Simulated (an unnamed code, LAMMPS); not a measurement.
# Glassy 56SiO2-19BaO-25CaO (mol %) (82 atoms) in motion, part 3 of 3

How do the atoms of glassy 56SiO2-19BaO-25CaO (mol %) (82 atoms) move, and what local order do they keep?

unnamed code; Kohn-Sham DFT, PBE, PAW (set soft_2), plane waves.

The cell: 18 Si, 6 Ba, 8 Ca and 50 O. The quench rate of 10 K/ps is many orders above laboratory rates. The starting topology of bonds comes from the classical model. Only the Γ point is sampled, in a cell whose shortest periodic width is 11 Å. The levels lack spin–orbit coupling.

So far, density (g/cm³): step 4 (structure statistics late in the run) 3.34.

**5. Single point at the last frame (continued)**

States in the cell by windows of 1 eV, zero at the Fermi level; the larger projections on atomic orbitals stand beside the total:

| from (eV) | to (eV) | total | O p | Si p | Ba p |
| --- | --- | --- | --- | --- | --- |
| -14 | -12 | 0.0 | 0.0 | 0.0 | 0.0 |
| -12 | -11 | 10.6 | 0.4 | 0.1 | 9.9 |
| -11 | -10 | 20.2 | 1.0 | 0.2 | 18.7 |
| -10 | -9 | 9.2 | 2.9 | 0.2 | 4.8 |
| -9 | -8 | 8.0 | 5.3 | 0.6 | 0.2 |
| -8 | -7 | 9.1 | 6.3 | 0.9 | 0.1 |
| -7 | -6 | 16.7 | 12.2 | 2.6 | 0.1 |
| -6 | -5 | 9.2 | 6.9 | 1.4 | 0.0 |
| -5 | -4 | 36.5 | 28.2 | 3.8 | 0.2 |
| -4 | -3 | 48.0 | 40.3 | 3.5 | 0.3 |
| -3 | -2 | 56.1 | 50.7 | 1.8 | 0.3 |
| -2 | -1 | 66.3 | 61.7 | 1.3 | 0.4 |
| -1 | 0 | 43.6 | 41.4 | 0.6 | 0.2 |
| 0 | 1 | 2.4 | 2.3 | 0.0 | 0.0 |
| 1 | 3 | 0.0 | 0.0 | 0.0 | 0.0 |
| 3 | 4 | 2.0 | 0.0 | 0.0 | 0.0 |
| 4 | 5 | 6.2 | 0.3 | 0.3 | 0.0 |

The curve was stored every 0.10 eV, coarse against its broadening of 0.08 eV, so these counts are rough.

With fixed occupations the program's Fermi level is the highest filled level; weight inside the gap is the broadening of levels at its edges.

Between -26 and -14 eV lie 160 more states.

The levels nearest the highest filled one (over half full), pooled over k-points and spins:

| level less the highest filled one (eV) | occupation |
| --- | --- |
| -0.384 | 2 |
| -0.315 | 2 |
| -0.219 | 2 |
| -0.167 | 2 |
| -0.018 | 2 |
| 0 | 2 |
| 3.78 | 0 |
| 4.54 | 0 |
| 4.72 | 0 |
| 4.96 | 0 |
| 4.98 | 0 |
| 5.12 | 0 |

Valence density in the bc plane at fractional x = 0.352, with atoms of Si and Ba and Ca and O within 0.2 Å of it. It is the smooth field of the valence electrons, not physical close to the nuclei.

Ten steps, logarithmic in the rise over the least value, from '0' (0.0 e/Å³) to '9' (6.7 e/Å³), each cell a mean:
```
554311356656543689742234553234
322100135665422355421112233333
311100112333210112110001123444
322111111111000000001121113444
234432110000000000123443212233
356653110000011222235664211112
357763211000124665345664210001
246653212111247997534443100001
123321234433357997533332100000
000111356654346765334432100000
000001356654224432234543221100
000000234443233321123444455310
000000011222344421112334677520
000000000012345431101113677521
111210000001244432110002354321
235653100000123322222100112221
368986200000011224565420001111
379996310000000135798631000011
257874210000000135798631000000
123431111000000123566421100000
343211112222100122344334432112
786421124554321344443468864235
998521246666533578754579985346
898521356546644799853468875346
```
Columns run along b (10.7 Å), rows up along c (10.7 Å). Atoms in or near the plane, at fractional coordinates: Si at (0.43, 0.54), Ba at (0.33, 0.00), Ca at (0.10, 0.27), O at (0.56, 0.00), O at (0.52, 0.65), O at (0.80, 0.05), O at (0.04, 0.05).

Electrostatic potential energy in the bc plane at fractional x = 0.352, with atoms of Si and Ba and Ca and O within 0.2 Å of it. With pseudopotentials it is smooth inside the atoms' cores, unlike the true potential.

Values in eV, 13 rows by 16 columns, each cell a mean:
```
  1   9   9   2 -20 -31 -18   5  -3 -11   9  10   7 -11 -40 -30
  6   8   9   8   4   1   5   9  11  12  12  11  10   4  -8  -3
  5   1   6  10  10  10  10  11  11  10   9   7  10  11   9   8
  4 -17   0   8  10  10  11   9  -4   0 -12  -8   7  11  11   9
  9   7   9   9   8   7   1 -10 -35 -14 -19  -6   8  10  10  10
 10  10  11  10  -4  -7 -35 -35  -4   7   7   7   8   6   6   8
  9   9  10  11   9   1 -23 -22   3  10  11   9   2 -18 -10   5
  7   6   6   8  10   9   7   6   8   9  10   9   1 -18  -9   5
 -1 -21 -15   4   9  11  11   9   6   4   6   9   8   6   8   8
 -9 -38 -32   1   9  11  10   9   5  -6 -30  -1  11  11  11   9
  5  -5  -2   7   9   9   9   9   9   3 -13   2  10  11  11  10
 -8   0   9   7  -1  -8   0   8  10   4 -11  -7 -12  -3   9   8
-35 -15   9   1 -25 -36 -23   3 -15 -29  -4  -1 -28 -24 -16 -13
```
Columns run along b (10.7 Å; values clipped at the 3rd and 97th percentile), rows up along c (10.7 Å). Atoms in or near the plane, at fractional coordinates: Si at (0.43, 0.54), Ba at (0.33, 0.00), Ca at (0.10, 0.27), O at (0.56, 0.00), O at (0.52, 0.65), O at (0.80, 0.05), O at (0.04, 0.05).

Mean intrinsic-atomic-orbital charges: Ba +1.84, Ca +1.74, O -1.07, Si +1.60 e.

Local excerpt of 15 atoms (numbers count through the whole input) about O77, which has 2 bonded neighbours where the commonest count for O is 3; x, y, z are measured from there.

| atom | x | y | z | distance (Å) | bonds | intrinsic-atomic-orbital charge (e) | Fx | Fy | Fz (eV/Å) |
| --- | --- | --- | --- | --- | --- | --- | --- | --- | --- |
| O77 | 0.00 | 0.00 | 0.00 | 0.00 | 2 | -0.93 | 0.11 | 0.48 | -0.90 |
| Si4 | -0.24 | -0.39 | 1.56 | 1.63 | 4 | 1.63 | -1.41 | -1.58 | -0.01 |
| Si5 | -0.25 | -0.77 | -1.46 | 1.67 | 4 | 1.58 | 0.70 | 0.35 | -0.18 |
| O47 | -1.74 | 0.27 | 1.88 | 2.58 | 2 | -0.91 | 2.71 | -0.44 | -0.37 |
| O39 | 1.11 | -1.82 | -1.47 | 2.59 | 3 | -0.92 | -3.18 | 1.04 | -1.51 |
| O78 | -0.39 | -2.04 | 1.61 | 2.63 | 2 | -0.89 | -0.15 | -0.29 | 0.54 |
| O72 | 0.87 | 0.25 | 2.50 | 2.66 | 4 | -1.18 | -0.15 | 0.21 | 0.30 |
| O56 | -0.34 | 0.36 | -2.66 | 2.71 | 4 | -1.15 | 0.88 | -0.64 | 0.39 |
| O43 | -1.64 | -1.64 | -1.58 | 2.80 | 4 | -1.24 | 0.91 | 0.20 | -0.17 |
| Si14 | 2.45 | -2.14 | -0.69 | 3.33 | 4 | 1.64 | 0.03 | 1.17 | 2.13 |
| Ca28 | 0.74 | 2.48 | -2.11 | 3.34 | 5 | 1.74 | -0.32 | -0.14 | 0.15 |
| O66 | 2.39 | -2.30 | 0.90 | 3.44 | 3 | -1.12 | 0.59 | 0.05 | -0.73 |
| O54 | 3.35 | -0.74 | -1.06 | 3.59 | 3 | -0.95 | 0.52 | 0.19 | 0.57 |
| Ba20 | 0.41 | 3.00 | 1.95 | 3.60 | 7 | 1.83 | -0.92 | 0.12 | -0.19 |
| Ba24 | 3.26 | 0.17 | 1.51 | 3.60 | 5 | 1.86 | 0.47 | -0.91 | 0.19 |

The column of bonds counts only the pairs O-Si within 2.16 Å, O-Ca within 3.18 Å, O-Ba within 3.29 Å; other neighbours, such as metal atoms beside each other in a compound, aren't counted, and periodic images can show an atom twice.

**6. Outcome**

- mean temperature, second half: 490.1 K
- temperature swing, second half: 36.39 K
- slope of the conserved energy against time, by least squares: -0.0159 meV/atom/ps
- free energy per atom: -1099.4466 eV/atom
- pressure: 0.633 GPa
- r.m.s. force component: 1.033 eV/Å
- gap (highest filled to lowest empty level): 3.78 eV
- wall time of the 2 DFT runs: 41 min

Over the second half of 236 fs the temperature averages 490 K with swings of 36 K r.m.s. The conserved energy stays within 0.18 meV/atom, peak to peak. The mean temperature of 490 K lies well off the 300 K of the input: without a thermostat, the energy that the start releases heats the cell. The count of bonds goes from 157 in the first frame to 162 in the last, by one set of cutoffs: 2 pairs passed out of them and 7 came within. The run spans 0.24 ps, too short for its means to be equilibrium values. With the cutoffs above, 50 % of Ba atoms have 9, 50 % of Ca atoms have 5, 42 % of O atoms have 3 and all Si atoms have 4 bonded neighbours. 44 % of the oxygens bridge two formers (Si) and 56 % are non-bridging.

The highest filled and lowest empty levels differ by 3.78 eV (at Γ alone); a semilocal functional tends to put such gaps too low. In a disordered cell it changes from sample to sample, and tail or defect levels can set it.

What to keep in mind: The network of bonds at the start is that of the classical potential that made the cell; in DFT 2 of its 157 bonded pairs passed out of the cutoffs and 7 came within them. The pressure of a single frame lacks the kinetic term, about 0.46 GPa here.

Measured cost of this study's runs, whether or not they are used above (Ba3Ca4Si9O25, 82 atoms), on shared hosts:

| program | run | level | k-mesh | cutoff | hardware | wall time |
| --- | --- | --- | --- | --- | --- | --- |
| unnamed code | dynamics of 236 steps | PBE | 1×1×1 | 420 eV | 4 threads of Arm Neoverse N1 | 41 min |
| unnamed code | SCF and DOS | PBE | 1×1×1 | 420 eV | 4 threads of Arm Neoverse N1 | 32 s |

[Logs are printed without paths, hosts, clocks, repeated set-up lines and the standing remarks that a program may print on its own settings, such as how far it seeks lower states.]

[Hosts, paths, dates, database ids (printed as entryN), source tags and the programs' standing remarks are cut or masked in the printed files.]
